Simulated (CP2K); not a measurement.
# Near-edge X-ray absorption of imidazole monohydrate by TDDFT, part 2 of 2

Aim: the absorption lines of gas-phase imidazole monohydrate (N K edge), atom by atom, and how they depend on functional, basis and the core-level correction.

CP2K 2026.2; core excitations of imidazole monohydrate by linear-response TDDFT with core-valence separation.

So far. Step 2 (Geometry): The optimisation converged. Bond lengths (Å): C1–C2 1.377, C1–N5 1.383, C2–N3 1.383, N3–C4 1.369, C4–N5 1.325, C–H 1.083 to 1.085, N–H 1.014, O–H 0.970 to 0.992. Step 4 (GW2X correction, N K edge): Against PBEh(45%) in aug-cc-pVDZ, the leading lines move by +4.96 eV (N3, to 403.19) and +4.79 eV (N5, to 400.70).

## 5. Another functional, N K edge

Level of this step: core excitations by linear-response TDDFT with core-valence separation, all-electron GAPW, PBE (CP2K).

Changed: functional from PBEh(45%) to PBE.

File run.inp:

```
&GLOBAL
  PROJECT mol
  RUN_TYPE ENERGY
  PRINT_LEVEL LOW
  PREFERRED_DIAG_LIBRARY SCALAPACK
&END GLOBAL
&FORCE_EVAL
  &DFT
    BASIS_SET_FILE_NAME EMSL_BASIS_SETS
    POTENTIAL_FILE_NAME POTENTIAL
    AUTO_BASIS RI_XAS MEDIUM
    CHARGE 0
    &MGRID
      CUTOFF 300
      REL_CUTOFF 50
      NGRIDS 5
    &END MGRID
    &QS
      METHOD GAPW
    &END QS
    &POISSON
      PERIODIC NONE
      PSOLVER WAVELET
    &END POISSON
    &SCF
      SCF_GUESS ATOMIC
      EPS_SCF 1.0E-07
      MAX_SCF 60
    &END SCF
    &XC
      &XC_FUNCTIONAL
        &PBE
        &END PBE
      &END XC_FUNCTIONAL
    &END XC
    &XAS_TDP
      &DONOR_STATES
        DEFINE_EXCITED BY_INDEX
        ATOM_LIST 3 5
        STATE_TYPES 1s 1s
        N_SEARCH 6
        LOCALIZE
      &END DONOR_STATES
      TAMM_DANCOFF T
      N_EXCITED 24
      GRID N 150 200
      &KERNEL
        RI_REGION 3
        &XC_FUNCTIONAL
          &PBE
          &END PBE
        &END XC_FUNCTIONAL
      &END KERNEL
    &END XAS_TDP
    &LOCALIZE
    &END LOCALIZE
  &END DFT
  &SUBSYS
    &CELL
      ABC 15 15 15
      PERIODIC NONE
    &END CELL
    &TOPOLOGY
      &CENTER_COORDINATES
      &END CENTER_COORDINATES
    &END TOPOLOGY
    &COORD
      C    -0.561488   -0.872872   -0.539992
      C    -0.250760   -0.437179   -1.808250
      N     0.473518    0.726306   -1.624286
      C     0.576031    0.943359   -0.276829
      N    -0.046108   -0.006462    0.406841
      O     0.112269   -0.442492    3.239034
      H    -1.113959   -1.759800   -0.250443
      H    -0.470709   -0.829281   -2.793357
      H     0.869430    1.304746   -2.357207
      H     1.112103    1.785388    0.147422
      H    -0.733328   -0.126600    3.594726
      H     0.033001   -0.285114    2.262340
    &END COORD
    &KIND C
      BASIS_SET aug-cc-pVDZ
      POTENTIAL ALL
    &END KIND
    &KIND N
      BASIS_SET aug-cc-pVDZ
      POTENTIAL ALL
    &END KIND
    &KIND O
      BASIS_SET aug-cc-pVDZ
      POTENTIAL ALL
    &END KIND
    &KIND H
      BASIS_SET aug-cc-pVDZ
      POTENTIAL ALL
    &END KIND
  &END SUBSYS
&END FORCE_EVAL
```

Run with:

```console
> OMP_NUM_THREADS=2 cp2k.psmp -i run.inp -o run.out
```

Numbers of over 12 decimals in the logs are rounded to 6 here.

Output:

```text
 [... SCF ...]
 Total energy:                                              -302.352480
 [...]
  # Start of calculations for donor state of type 1s for atom   3 of kind N
    The following localized MO(s) have been associated with the donor state(s)
    based on the overlap with the components of a minimal STO basis:
                                             Spin   MO index     overlap(sum)
                                                1          2          0.98815
[...]
Mulliken population analysis retricted to the associated MO(s) yields:
                                                  Spin  MO index     charge
                                                     1         3      0.988
    Calculations done:
    First singlet XAS excitation energy (eV):                380.175673
  !===========================================================================!
  !     End of TDDFPT driven X-rays absorption spectroscopy calculations      !
  !===========================================================================!
 ENERGY| Total FORCE_EVAL ( QS ) energy [hartree]           -302.352480
```

It took 78 s on 2 threads of Arm Neoverse V1, shared host; peak memory 1.7 GiB.

For N3 and N5 the rule picks another line of the list in the two runs, so no shift is given.

## 6. Another basis, N K edge

Changed: basis from aug-cc-pVDZ to 6-311G**.

File run.inp:

```
&GLOBAL
  PROJECT mol
  RUN_TYPE ENERGY
  PRINT_LEVEL LOW
  PREFERRED_DIAG_LIBRARY SCALAPACK
&END GLOBAL
&FORCE_EVAL
  &DFT
    BASIS_SET_FILE_NAME EMSL_BASIS_SETS
    POTENTIAL_FILE_NAME POTENTIAL
    AUTO_BASIS RI_XAS MEDIUM
    CHARGE 0
    &MGRID
      CUTOFF 300
      REL_CUTOFF 50
      NGRIDS 5
    &END MGRID
    &QS
      METHOD GAPW
    &END QS
    &POISSON
      PERIODIC NONE
      PSOLVER WAVELET
    &END POISSON
    &SCF
      SCF_GUESS ATOMIC
      EPS_SCF 1.0E-07
      MAX_SCF 60
    &END SCF
    &XC
      &XC_FUNCTIONAL
        &HYB_GGA_XC_PBEH
          _BETA 0.45
        &END HYB_GGA_XC_PBEH
      &END XC_FUNCTIONAL
      &HF
        FRACTION 0.45
        &MEMORY
          MAX_MEMORY 4800
        &END MEMORY
      &END HF
    &END XC
    &XAS_TDP
      &DONOR_STATES
        DEFINE_EXCITED BY_INDEX
        ATOM_LIST 3 5
        STATE_TYPES 1s 1s
        N_SEARCH 6
        LOCALIZE
      &END DONOR_STATES
      TAMM_DANCOFF T
      N_EXCITED 24
      GRID N 150 200
      &KERNEL
        RI_REGION 3
        &XC_FUNCTIONAL
          &HYB_GGA_XC_PBEH
            _BETA 0.45
          &END HYB_GGA_XC_PBEH
        &END XC_FUNCTIONAL
        &EXACT_EXCHANGE
          FRACTION 0.45
        &END EXACT_EXCHANGE
      &END KERNEL
    &END XAS_TDP
    &LOCALIZE
    &END LOCALIZE
  &END DFT
  &SUBSYS
    &CELL
      ABC 15 15 15
      PERIODIC NONE
    &END CELL
    &TOPOLOGY
      &CENTER_COORDINATES
      &END CENTER_COORDINATES
    &END TOPOLOGY
    &COORD
      C    -0.561488   -0.872872   -0.539992
      C    -0.250760   -0.437179   -1.808250
      N     0.473518    0.726306   -1.624286
      C     0.576031    0.943359   -0.276829
      N    -0.046108   -0.006462    0.406841
      O     0.112269   -0.442492    3.239034
      H    -1.113959   -1.759800   -0.250443
      H    -0.470709   -0.829281   -2.793357
      H     0.869430    1.304746   -2.357207
      H     1.112103    1.785388    0.147422
      H    -0.733328   -0.126600    3.594726
      H     0.033001   -0.285114    2.262340
    &END COORD
    &KIND C
      BASIS_SET 6-311G**
      POTENTIAL ALL
    &END KIND
    &KIND N
      BASIS_SET 6-311G**
      POTENTIAL ALL
    &END KIND
    &KIND O
      BASIS_SET 6-311G**
      POTENTIAL ALL
    &END KIND
    &KIND H
      BASIS_SET 6-311G**
      POTENTIAL ALL
    &END KIND
  &END SUBSYS
&END FORCE_EVAL
```

Output:

```text
 [... SCF ...]
 Total energy:                                              -302.399116
 [...]
  # Start of calculations for donor state of type 1s for atom   3 of kind N
    The following localized MO(s) have been associated with the donor state(s)
    based on the overlap with the components of a minimal STO basis:
                                             Spin   MO index     overlap(sum)
                                                1          2          0.99920
[...]
Mulliken population analysis retricted to the associated MO(s) yields:
                                                  Spin  MO index     charge
                                                     1         3      0.999
    Calculations done:
    First singlet XAS excitation energy (eV):                395.483692
  !===========================================================================!
  !     End of TDDFPT driven X-rays absorption spectroscopy calculations      !
  !===========================================================================!
 ENERGY| Total FORCE_EVAL ( QS ) energy [hartree]           -302.399116
```

Elapsed: 64 s, on 2 threads; peak memory 1.8 GiB.

Against PBEh(45%) in aug-cc-pVDZ, the leading lines move by -0.34 eV (N3, to 397.89) and -0.43 eV (N5, to 395.48). The next line of N3 over the strength cut lies 1.40 eV higher, against 1.14.

```csv
atom,energy (eV),states,"strength, one atom"
N3 (bonded to 2 C and H),397.89,1,0.0368
,399.29,1,0.0224
,402.30,1,0.0025
,402.61,1,0.0097
"N5 (bonded to 2 C, takes 1 H bond)",395.48,1,0.0525
,398.38,1,0.0024
,400.55,1,0.0074
,401.15,1,0.0086
```

## 7. The N K edge level by level

```csv
level,exact exchange (%),N3 (eV),N5 (eV)
PBE,0,382.38*,381.27*
PBEh(45%),45,398.23,395.91
PBEh(45%) + GW2X,45,403.19,400.70
```

Leading lines; a star marks one with a weaker line over the strength cut below it.

## 8. What came out

| Quantity | Value |
| --- | --- |
| N 1s ionisation energy, PBEh(45%) + GW2X | N3 407.59 and N5 405.46 eV |
| N K edge, leading lines, PBEh(45%) + GW2X | N3 403.19 eV and N5 400.70 eV |

In words: At PBEh(45%) + GW2X the leading lines run from N5 (bonded to 2 C, takes 1 H bond) to N3 (bonded to 2 C and H) over 2.49 eV. Lines are vertical, at one geometry, with no vibrational structure. GW2X ionisation energies and lines can be off by 1 to 2 eV either way, and a good line position may hide errors that cancel. These values hold no scalar relativity, about 0.2 eV for N 1s. Rydberg lines, and the discretised continuum above threshold, depend on the basis and the box. This is one low-energy arrangement of the cluster, relaxed without a dispersion correction; others exist.

[Banner, clock and machine lines of the logs are left out without a mark of their own.]

[Logs are printed without paths, hosts, clocks, repeated set-up lines and the standing remarks that a program may print on its own settings, such as how far it seeks lower states.]

[Hosts, paths, dates, database ids (printed as entryN), source tags and the programs' standing remarks are cut or masked in the printed files.]
